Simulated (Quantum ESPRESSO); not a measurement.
## FePt (Tetraferroplatinum): parallel and opposed starts

Aim: find out which collinear order of FePt (Tetraferroplatinum) costs least.

Program: Quantum ESPRESSO 7.5. Level of theory: LDA; plane waves with GBRV 1.5 LDA potentials, no spin-orbit coupling. Results are calculated unless marked as measured.

## (1) Set-up

The structure is tetragonal, space group P4/mmm (No. 123). The conventional cell has a = 2.724 Å, b = 2.724 Å, c = 3.720 Å, α = 90.00°, β = 90.00°, γ = 90.00°. Fe has 8 Pt at 2.68 Å and 4 Fe at 2.72 Å nearest. Nearest to Pt lie 8 Fe at 2.68 Å and 4 Pt at 2.72 Å. Farther neighbours are not listed.

The cell comes from the Crystallography Open Database.

## (2) Run 1, typed as ferro +

The signs are those of the starting moments on the seeded atoms, the atoms that are given a moment.

Input file pw.in:

```
&CONTROL
  calculation = 'scf'
  prefix = 'pwscf'
  outdir = './tmp'
  pseudo_dir = './pseudo'
  disk_io = 'nowf'
/
&SYSTEM
  ibrav = 0
  celldm(1) = 8
  nat = 2
  ntyp = 2
  ecutwfc = 40
  ecutrho = 280
  nbnd = 24
  occupations = 'smearing'
  smearing = 'fd'
  degauss = 0.00734986
  nspin = 2
  starting_magnetization(1) = 0.175
  starting_magnetization(2) = 0
/
&ELECTRONS
  conv_thr = 4d-09
  electron_maxstep = 150
  mixing_beta = 0.3
/
ATOMIC_SPECIES
Fe     55.8450 fe_lda_v1.5.uspp.F.UPF
Pt    195.0840 pt_lda_v1.4.uspp.F.UPF
CELL_PARAMETERS alat
   0.6433336375523    0.0000000000000    0.0000000000000
   0.0000000000000    0.6433336375523    0.0000000000000
   0.0000000000000    0.0000000000000    0.8787226479510
ATOMIC_POSITIONS crystal
Fe      0.0000000000    0.0000000000    0.0000000000
Pt      0.5000000000    0.5000000000    0.5000000000
K_POINTS automatic
12 12 10 0 0 0
```

The run is started by

```console
> OMP_NUM_THREADS=1 mpirun -n 4 pw.x -nk 4 -in pw.in > pw.out
```

Output:

```text
Program PWSCF v.7.5 starts

     Message from routine setup:
     using ibrav=0 with symmetry is DISCOURAGED, use correct ibrav instead

     K-points division:     npool     =       4
     Subspace diagonalization in iterative solution of the eigenvalue problem:

     G-vector sticks info
     --------------------
     sticks:   dense  smooth     PW     G-vecs:    dense   smooth      PW
     Sum         593     341    109                14725     6385    1205

     Using Slab Decomposition

     bravais-lattice index     =            0
     lattice parameter (alat)  =       8.0000  a.u.
     unit-cell volume          =     186.2063 (a.u.)^3
     number of atoms/cell      =            2
     number of atomic types    =            2
     number of electrons       =        32.00
     number of Kohn-Sham states=           24
     kinetic-energy cutoff     =      40.0000  Ry
     charge density cutoff     =     280.0000  Ry
     scf convergence threshold =      4.0E-09
     mixing beta               =       0.3000
     number of iterations used =            8  plain     mixing
     Exchange-correlation=  SLA  PZ   NOGX NOGC
                           (   1   1   0   0   0   0   0)

     celldm(1)=   8.000000  celldm(2)=   0.000000  celldm(3)=   0.000000
     celldm(4)=   0.000000  celldm(5)=   0.000000  celldm(6)=   0.000000

     crystal axes: (cart. coord. in units of alat)
               a(1) = (   0.643334   0.000000   0.000000 )
               a(2) = (   0.000000   0.643334   0.000000 )
               a(3) = (   0.000000   0.000000   0.878723 )

     reciprocal axes: (cart. coord. in units 2 pi/alat)
               b(1) = (  1.554403  0.000000  0.000000 )
               b(2) = (  0.000000  1.554403  0.000000 )
               b(3) = (  0.000000  0.000000  1.138016 )

     PseudoPot. # 1 for Fe read from file:
     fe_lda_v1.5.uspp.F.UPF
     Pseudo is Ultrasoft + core correction, Zval = 16.0
     Generated by new atomic code, or converted to UPF format
     Using radial grid of  861 points,  6 beta functions with:
                l(1) =   0
                l(2) =   0
                l(3) =   1
                l(4) =   1
                l(5) =   2
                l(6) =   2
     Q(r) pseudized with  8 coefficients,  rinner =    1.000   1.000   1.000
                                                       1.000   1.000

     PseudoPot. # 2 for Pt read from file:
     pt_lda_v1.4.uspp.F.UPF
     Pseudo is Ultrasoft + core correction, Zval = 16.0
     Generated by new atomic code, or converted to UPF format
     Using radial grid of  985 points,  6 beta functions with:
                l(1) =   0
                l(2) =   0
                l(3) =   1
                l(4) =   1
                l(5) =   2
                l(6) =   2
     Q(r) pseudized with  8 coefficients,  rinner =    1.300   1.300   1.300
                                                       1.300   1.300

     atomic species   valence    mass     pseudopotential
     Fe               16.00    55.84500     Fe( 1.00)
     Pt               16.00   195.08400     Pt( 1.00)

     Starting magnetic structure
     atomic species   magnetization
     Fe              0.175
     Pt              0.000

     16 Sym. Ops., with inversion, found

   Cartesian axes

     site n.     atom                  positions (alat units)
         1        Fe     tau(   1) = (   0.0000000   0.0000000   0.0000000  )
         2        Pt     tau(   2) = (   0.3216668   0.3216668   0.4393613  )

     number of k points=   168  Fermi-Dirac smearing, width (Ry)=  0.0073

     Number of k-points >= 100: set verbosity='high' to print them.

     Dense  grid:    14725 G-vectors     FFT dimensions: (  27,  27,  40)

     Smooth grid:     6385 G-vectors     FFT dimensions: (  24,  24,  30)

     Check: negative core charge=   -0.000027
     Generating pointlists ...
     new r_m :   0.2609 (alat units)  2.0870 (a.u.) for type    1
     new r_m :   0.2609 (alat units)  2.0870 (a.u.) for type    2

     Initial potential from superposition of free atoms

     starting charge      30.5000, renormalised to      32.0000

     negative rho (up, down):  9.659E-02 9.666E-02
     Starting wfcs are   25 randomized atomic wfcs

     Self-consistent Calculation

     iteration #  1     ecut=    40.00 Ry     beta= 0.30
     Davidson diagonalization with overlap
     ethr =  1.00E-02,  avg # of iterations =  4.3

     negative rho (up, down):  8.942E-02 8.944E-02

     total energy              =    -458.59255718 Ry
     estimated scf accuracy    <       8.26373104 Ry

     total magnetization       =     0.69 Bohr mag/cell
     absolute magnetization    =     0.89 Bohr mag/cell

     iteration #  2     ecut=    40.00 Ry     beta= 0.30
     Davidson diagonalization with overlap
     ethr =  1.00E-02,  avg # of iterations =  2.1

     negative rho (up, down):  9.009E-02 9.008E-02

     total energy              =    -460.06914063 Ry
     estimated scf accuracy    <      14.34580553 Ry

     total magnetization       =     0.73 Bohr mag/cell
     absolute magnetization    =     0.80 Bohr mag/cell

     iteration #  3     ecut=    40.00 Ry     beta= 0.30
     Davidson diagonalization with overlap
     ethr =  1.00E-02,  avg # of iterations =  2.1

     negative rho (up, down):  8.963E-02 8.886E-02

     total energy              =    -461.07905956 Ry
     estimated scf accuracy    <       0.29594666 Ry

     total magnetization       =     2.81 Bohr mag/cell
     absolute magnetization    =     2.84 Bohr mag/cell

     [... further iterations left out ...]

     iteration # 11     ecut=    40.00 Ry     beta= 0.30
     Davidson diagonalization with overlap
     ethr =  2.43E-08,  avg # of iterations =  2.5

     negative rho (up, down):  8.914E-02 8.541E-02

     total energy              =    -461.13495854 Ry
     estimated scf accuracy    <       0.00000231 Ry

     total magnetization       =     3.26 Bohr mag/cell
     absolute magnetization    =     3.37 Bohr mag/cell

     iteration # 12     ecut=    40.00 Ry     beta= 0.30
     Davidson diagonalization with overlap
     ethr =  7.21E-09,  avg # of iterations =  1.2

     negative rho (up, down):  8.914E-02 8.541E-02

     total energy              =    -461.13495870 Ry
     estimated scf accuracy    <       0.00000082 Ry

     total magnetization       =     3.25 Bohr mag/cell
     absolute magnetization    =     3.37 Bohr mag/cell

     iteration # 13     ecut=    40.00 Ry     beta= 0.30
     Davidson diagonalization with overlap
     ethr =  2.56E-09,  avg # of iterations =  1.4

     negative rho (up, down):  8.914E-02 8.541E-02

     total energy              =    -461.13495878 Ry
     estimated scf accuracy    <       0.00000004 Ry

     total magnetization       =     3.26 Bohr mag/cell
     absolute magnetization    =     3.37 Bohr mag/cell

     iteration # 14     ecut=    40.00 Ry     beta= 0.30
     Davidson diagonalization with overlap
     ethr =  1.40E-10,  avg # of iterations =  2.4

     negative rho (up, down):  8.914E-02 8.541E-02

     Magnetic moment per site  (integrated on atomic sphere of radius R)
     atom   1 (R=0.261)  charge= 14.7389  magn=  2.9039
     atom   2 (R=0.261)  charge= 13.7909  magn=  0.3788

     End of self-consistent calculation

     Number of k-points >= 100: set verbosity='high' to print the bands.

     the Fermi energy is    19.5804 ev

!    total energy              =    -461.13495879 Ry
     estimated scf accuracy    <          2.9E-09 Ry
     smearing contrib. (-TS)   =      -0.00372997 Ry
     internal energy E=F+TS    =    -461.13122882 Ry

     The total energy is F=E-TS. E is the sum of the following terms:
     one-electron contribution =    -144.53033238 Ry
     hartree contribution      =      95.30092856 Ry
     xc contribution           =     -85.62841379 Ry
     ewald contribution        =    -326.27341122 Ry

     total magnetization       =     3.26 Bohr mag/cell
     absolute magnetization    =     3.37 Bohr mag/cell

     convergence has been achieved in  14 iterations

=------------------------------------------------------------------------------=
   JOB DONE.
=------------------------------------------------------------------------------=
```

It took 62 s on 4 MPI ranks of Intel Xeon at 2.50GHz (Skylake/Cascade Lake), shared host; peak memory 0.38 GiB; 4.1 min of CPU time.

Spin moment in the atom's sphere by atom:

```
atom  spin moment in the atom's sphere (μB)
 Fe1                                   2.90
 Pt2                                   0.38
```

Read from the output:

```yaml
smearing_term_ts: 0.05075 eV
magnetization: 3.255 μB
absolute_magnetization: 3.368 μB
final_state: ferromagnetic
```

## (3) Run 2, typed as antiferro q=(0,1/2,1/2) +−

The cell is doubled to 4 atoms to hold this order. The wavevector q is in fractions of the reciprocal vectors of the crystal's primitive cell, as the cells of these inputs are built from it; moments change sign between cells as cos(2π q·R).

Input file pw.in:

```
&CONTROL
  calculation = 'scf'
  prefix = 'pwscf'
  outdir = './tmp'
  pseudo_dir = './pseudo'
  disk_io = 'nowf'
/
&SYSTEM
  ibrav = 0
  celldm(1) = 8
  nat = 4
  ntyp = 3
  ecutwfc = 40
  ecutrho = 280
  nbnd = 42
  occupations = 'smearing'
  smearing = 'fd'
  degauss = 0.00734986
  nspin = 2
  starting_magnetization(1) = 0.175
  starting_magnetization(2) = -0.175
  starting_magnetization(3) = 0
/
&ELECTRONS
  conv_thr = 8d-09
  electron_maxstep = 150
  mixing_beta = 0.3
/
ATOMIC_SPECIES
Fe1    55.8450 fe_lda_v1.5.uspp.F.UPF
Fe2    55.8450 fe_lda_v1.5.uspp.F.UPF
Pt    195.0840 pt_lda_v1.4.uspp.F.UPF
CELL_PARAMETERS alat
   0.6433336375523    0.0000000000000    0.0000000000000
   0.0000000000000    1.2866672751046    0.0000000000000
   0.0000000000000    0.6433336375523    0.8787226479510
ATOMIC_POSITIONS crystal
Fe1     0.0000000000    0.0000000000    0.0000000000
Fe2     0.0000000000    0.5000000000    0.0000000000
Pt      0.5000000000    0.0000000000    0.5000000000
Pt      0.5000000000    0.5000000000    0.5000000000
K_POINTS automatic
12 9 9 0 0 0
```

Output:

```text
[banner, memory and clock lines left out]
Program PWSCF v.7.5 starts

     Message from routine setup:
     using ibrav=0 with symmetry is DISCOURAGED, use correct ibrav instead

     bravais-lattice index     =            0
     lattice parameter (alat)  =       8.0000  a.u.
     unit-cell volume          =     372.4125 (a.u.)^3
     number of atoms/cell      =            4
     number of atomic types    =            3
     number of electrons       =        64.00
     number of Kohn-Sham states=           42
     kinetic-energy cutoff     =      40.0000  Ry
     charge density cutoff     =     280.0000  Ry
     scf convergence threshold =      8.0E-09
     mixing beta               =       0.3000
     number of iterations used =            8  plain     mixing
     Exchange-correlation=  SLA  PZ   NOGX NOGC
                           (   1   1   0   0   0   0   0)

     celldm(1)=   8.000000  celldm(2)=   0.000000  celldm(3)=   0.000000
     celldm(4)=   0.000000  celldm(5)=   0.000000  celldm(6)=   0.000000

     crystal axes: (cart. coord. in units of alat)
               a(1) = (   0.643334   0.000000   0.000000 )
               a(2) = (   0.000000   1.286667   0.000000 )
               a(3) = (   0.000000   0.643334   0.878723 )

     reciprocal axes: (cart. coord. in units 2 pi/alat)
               b(1) = (  1.554403  0.000000  0.000000 )
               b(2) = (  0.000000  0.777202 -0.569008 )
               b(3) = (  0.000000  0.000000  1.138016 )

     PseudoPot. # 1 for Fe read from file:
     fe_lda_v1.5.uspp.F.UPF
     Pseudo is Ultrasoft + core correction, Zval = 16.0

     PseudoPot. # 2 for Fe read from file:
     fe_lda_v1.5.uspp.F.UPF
     Pseudo is Ultrasoft + core correction, Zval = 16.0

     PseudoPot. # 3 for Pt read from file:
     pt_lda_v1.4.uspp.F.UPF
     Pseudo is Ultrasoft + core correction, Zval = 16.0

     atomic species   valence    mass     pseudopotential
     Fe1              16.00    55.84500     Fe( 1.00)
     Fe2              16.00    55.84500     Fe( 1.00)
     Pt               16.00   195.08400     Pt( 1.00)

     Starting magnetic structure
     atomic species   magnetization
     Fe1             0.175
     Fe2            -0.175
     Pt              0.000

      8 Sym. Ops., with inversion, found

   Cartesian axes

     site n.     atom                  positions (alat units)
         1        Fe1    tau(   1) = (   0.0000000   0.0000000   0.0000000  )
         2        Fe2    tau(   2) = (   0.0000000   0.6433336   0.0000000  )
         3        Pt     tau(   3) = (   0.3216668   0.3216668   0.4393613  )
         4        Pt     tau(   4) = (   0.3216668   0.9650005   0.4393613  )

     number of k points=   175  Fermi-Dirac smearing, width (Ry)=  0.0073

     Number of k-points >= 100: set verbosity='high' to print them.

     Dense  grid:    29461 G-vectors     FFT dimensions: (  27,  60,  48)

     Smooth grid:    12749 G-vectors     FFT dimensions: (  24,  45,  36)

     Check: negative core charge=   -0.000028
     Generating pointlists ...
     new r_m :   0.2609 (alat units)  2.0870 (a.u.) for type    1
     new r_m :   0.2609 (alat units)  2.0870 (a.u.) for type    2
     new r_m :   0.2609 (alat units)  2.0870 (a.u.) for type    3

     Initial potential from superposition of free atoms

     starting charge      61.0000, renormalised to      64.0000

     negative rho (up, down):  1.898E-01 1.898E-01
     Starting wfcs are   50 randomized atomic wfcs

     Self-consistent Calculation

     iteration #  1     ecut=    40.00 Ry     beta= 0.30
     Davidson diagonalization with overlap
     ethr =  1.00E-02,  avg # of iterations =  2.2

     negative rho (up, down):  1.758E-01 1.758E-01

     total energy              =    -916.89184907 Ry
     estimated scf accuracy    <      17.12673536 Ry

     total magnetization       =     0.00 Bohr mag/cell
     absolute magnetization    =     1.65 Bohr mag/cell

     iteration #  2     ecut=    40.00 Ry     beta= 0.30
     Davidson diagonalization with overlap
     ethr =  1.00E-02,  avg # of iterations =  3.0

     negative rho (up, down):  1.772E-01 1.772E-01

     total energy              =    -920.22099958 Ry
     estimated scf accuracy    <      29.89363605 Ry

     total magnetization       =     0.00 Bohr mag/cell
     absolute magnetization    =     1.59 Bohr mag/cell

     [... further iterations left out ...]

     iteration # 16     ecut=    40.00 Ry     beta= 0.30
     Davidson diagonalization with overlap
     ethr =  2.65E-10,  avg # of iterations =  2.0

     negative rho (up, down):  1.718E-01 1.718E-01

     total energy              =    -922.24431947 Ry
     estimated scf accuracy    <       0.00000002 Ry

     total magnetization       =     0.00 Bohr mag/cell
     absolute magnetization    =     5.91 Bohr mag/cell

     iteration # 17     ecut=    40.00 Ry     beta= 0.30
     Davidson diagonalization with overlap
     ethr =  2.76E-11,  avg # of iterations =  2.0

     negative rho (up, down):  1.718E-01 1.718E-01

     Magnetic moment per site  (integrated on atomic sphere of radius R)
     atom   1 (R=0.261)  charge= 14.7392  magn=  2.8255
     atom   2 (R=0.261)  charge= 14.7392  magn= -2.8255
     atom   3 (R=0.261)  charge= 13.7860  magn=  0.0000
     atom   4 (R=0.261)  charge= 13.7860  magn=  0.0000

     End of self-consistent calculation

     Number of k-points >= 100: set verbosity='high' to print the bands.

     the Fermi energy is    19.6954 ev

!    total energy              =    -922.24431948 Ry
     estimated scf accuracy    <          4.5E-09 Ry
     smearing contrib. (-TS)   =      -0.01287495 Ry
     internal energy E=F+TS    =    -922.23144453 Ry

     The total energy is F=E-TS. E is the sum of the following terms:
     one-electron contribution =    -288.95446979 Ry
     hartree contribution      =     190.48204448 Ry
     xc contribution           =    -171.21219678 Ry
     ewald contribution        =    -652.54682244 Ry

     total magnetization       =    -0.00 Bohr mag/cell
     absolute magnetization    =     5.92 Bohr mag/cell

     convergence has been achieved in  17 iterations
```

It took 5.6 min on 4 MPI ranks; peak memory 0.74 GiB; 22 min of CPU time.

Spin moment in the atom's sphere by atom:

```
atom  spin moment in the atom's sphere (μB)
 Fe1                                   2.83
 Fe2                                  -2.83
 Pt3                                   0.00
 Pt4                                   0.00
```

Numbers from this step:

```yaml
smearing_term_ts: 0.1752 eV
magnetization: 0 μB
absolute_magnetization: 5.916 μB
final_state: antiferromagnetic
```

(Part 1 of 2 ends here.)

[Logs and program files are shortened in this print: banners, set-up blocks, solver, clock and traceback lines can be left out without a mark of their own.]

[Logs are printed without paths, hosts, clocks, repeated set-up lines and the standing remarks that a program may print on its own settings, such as how far it seeks lower states.]

[Hosts, paths, dates, database ids (printed as entryN), source tags and the programs' standing remarks are cut or masked in the printed files.]

[Where a cell is said to come from a database of computed structures, the database is the Materials Project.]
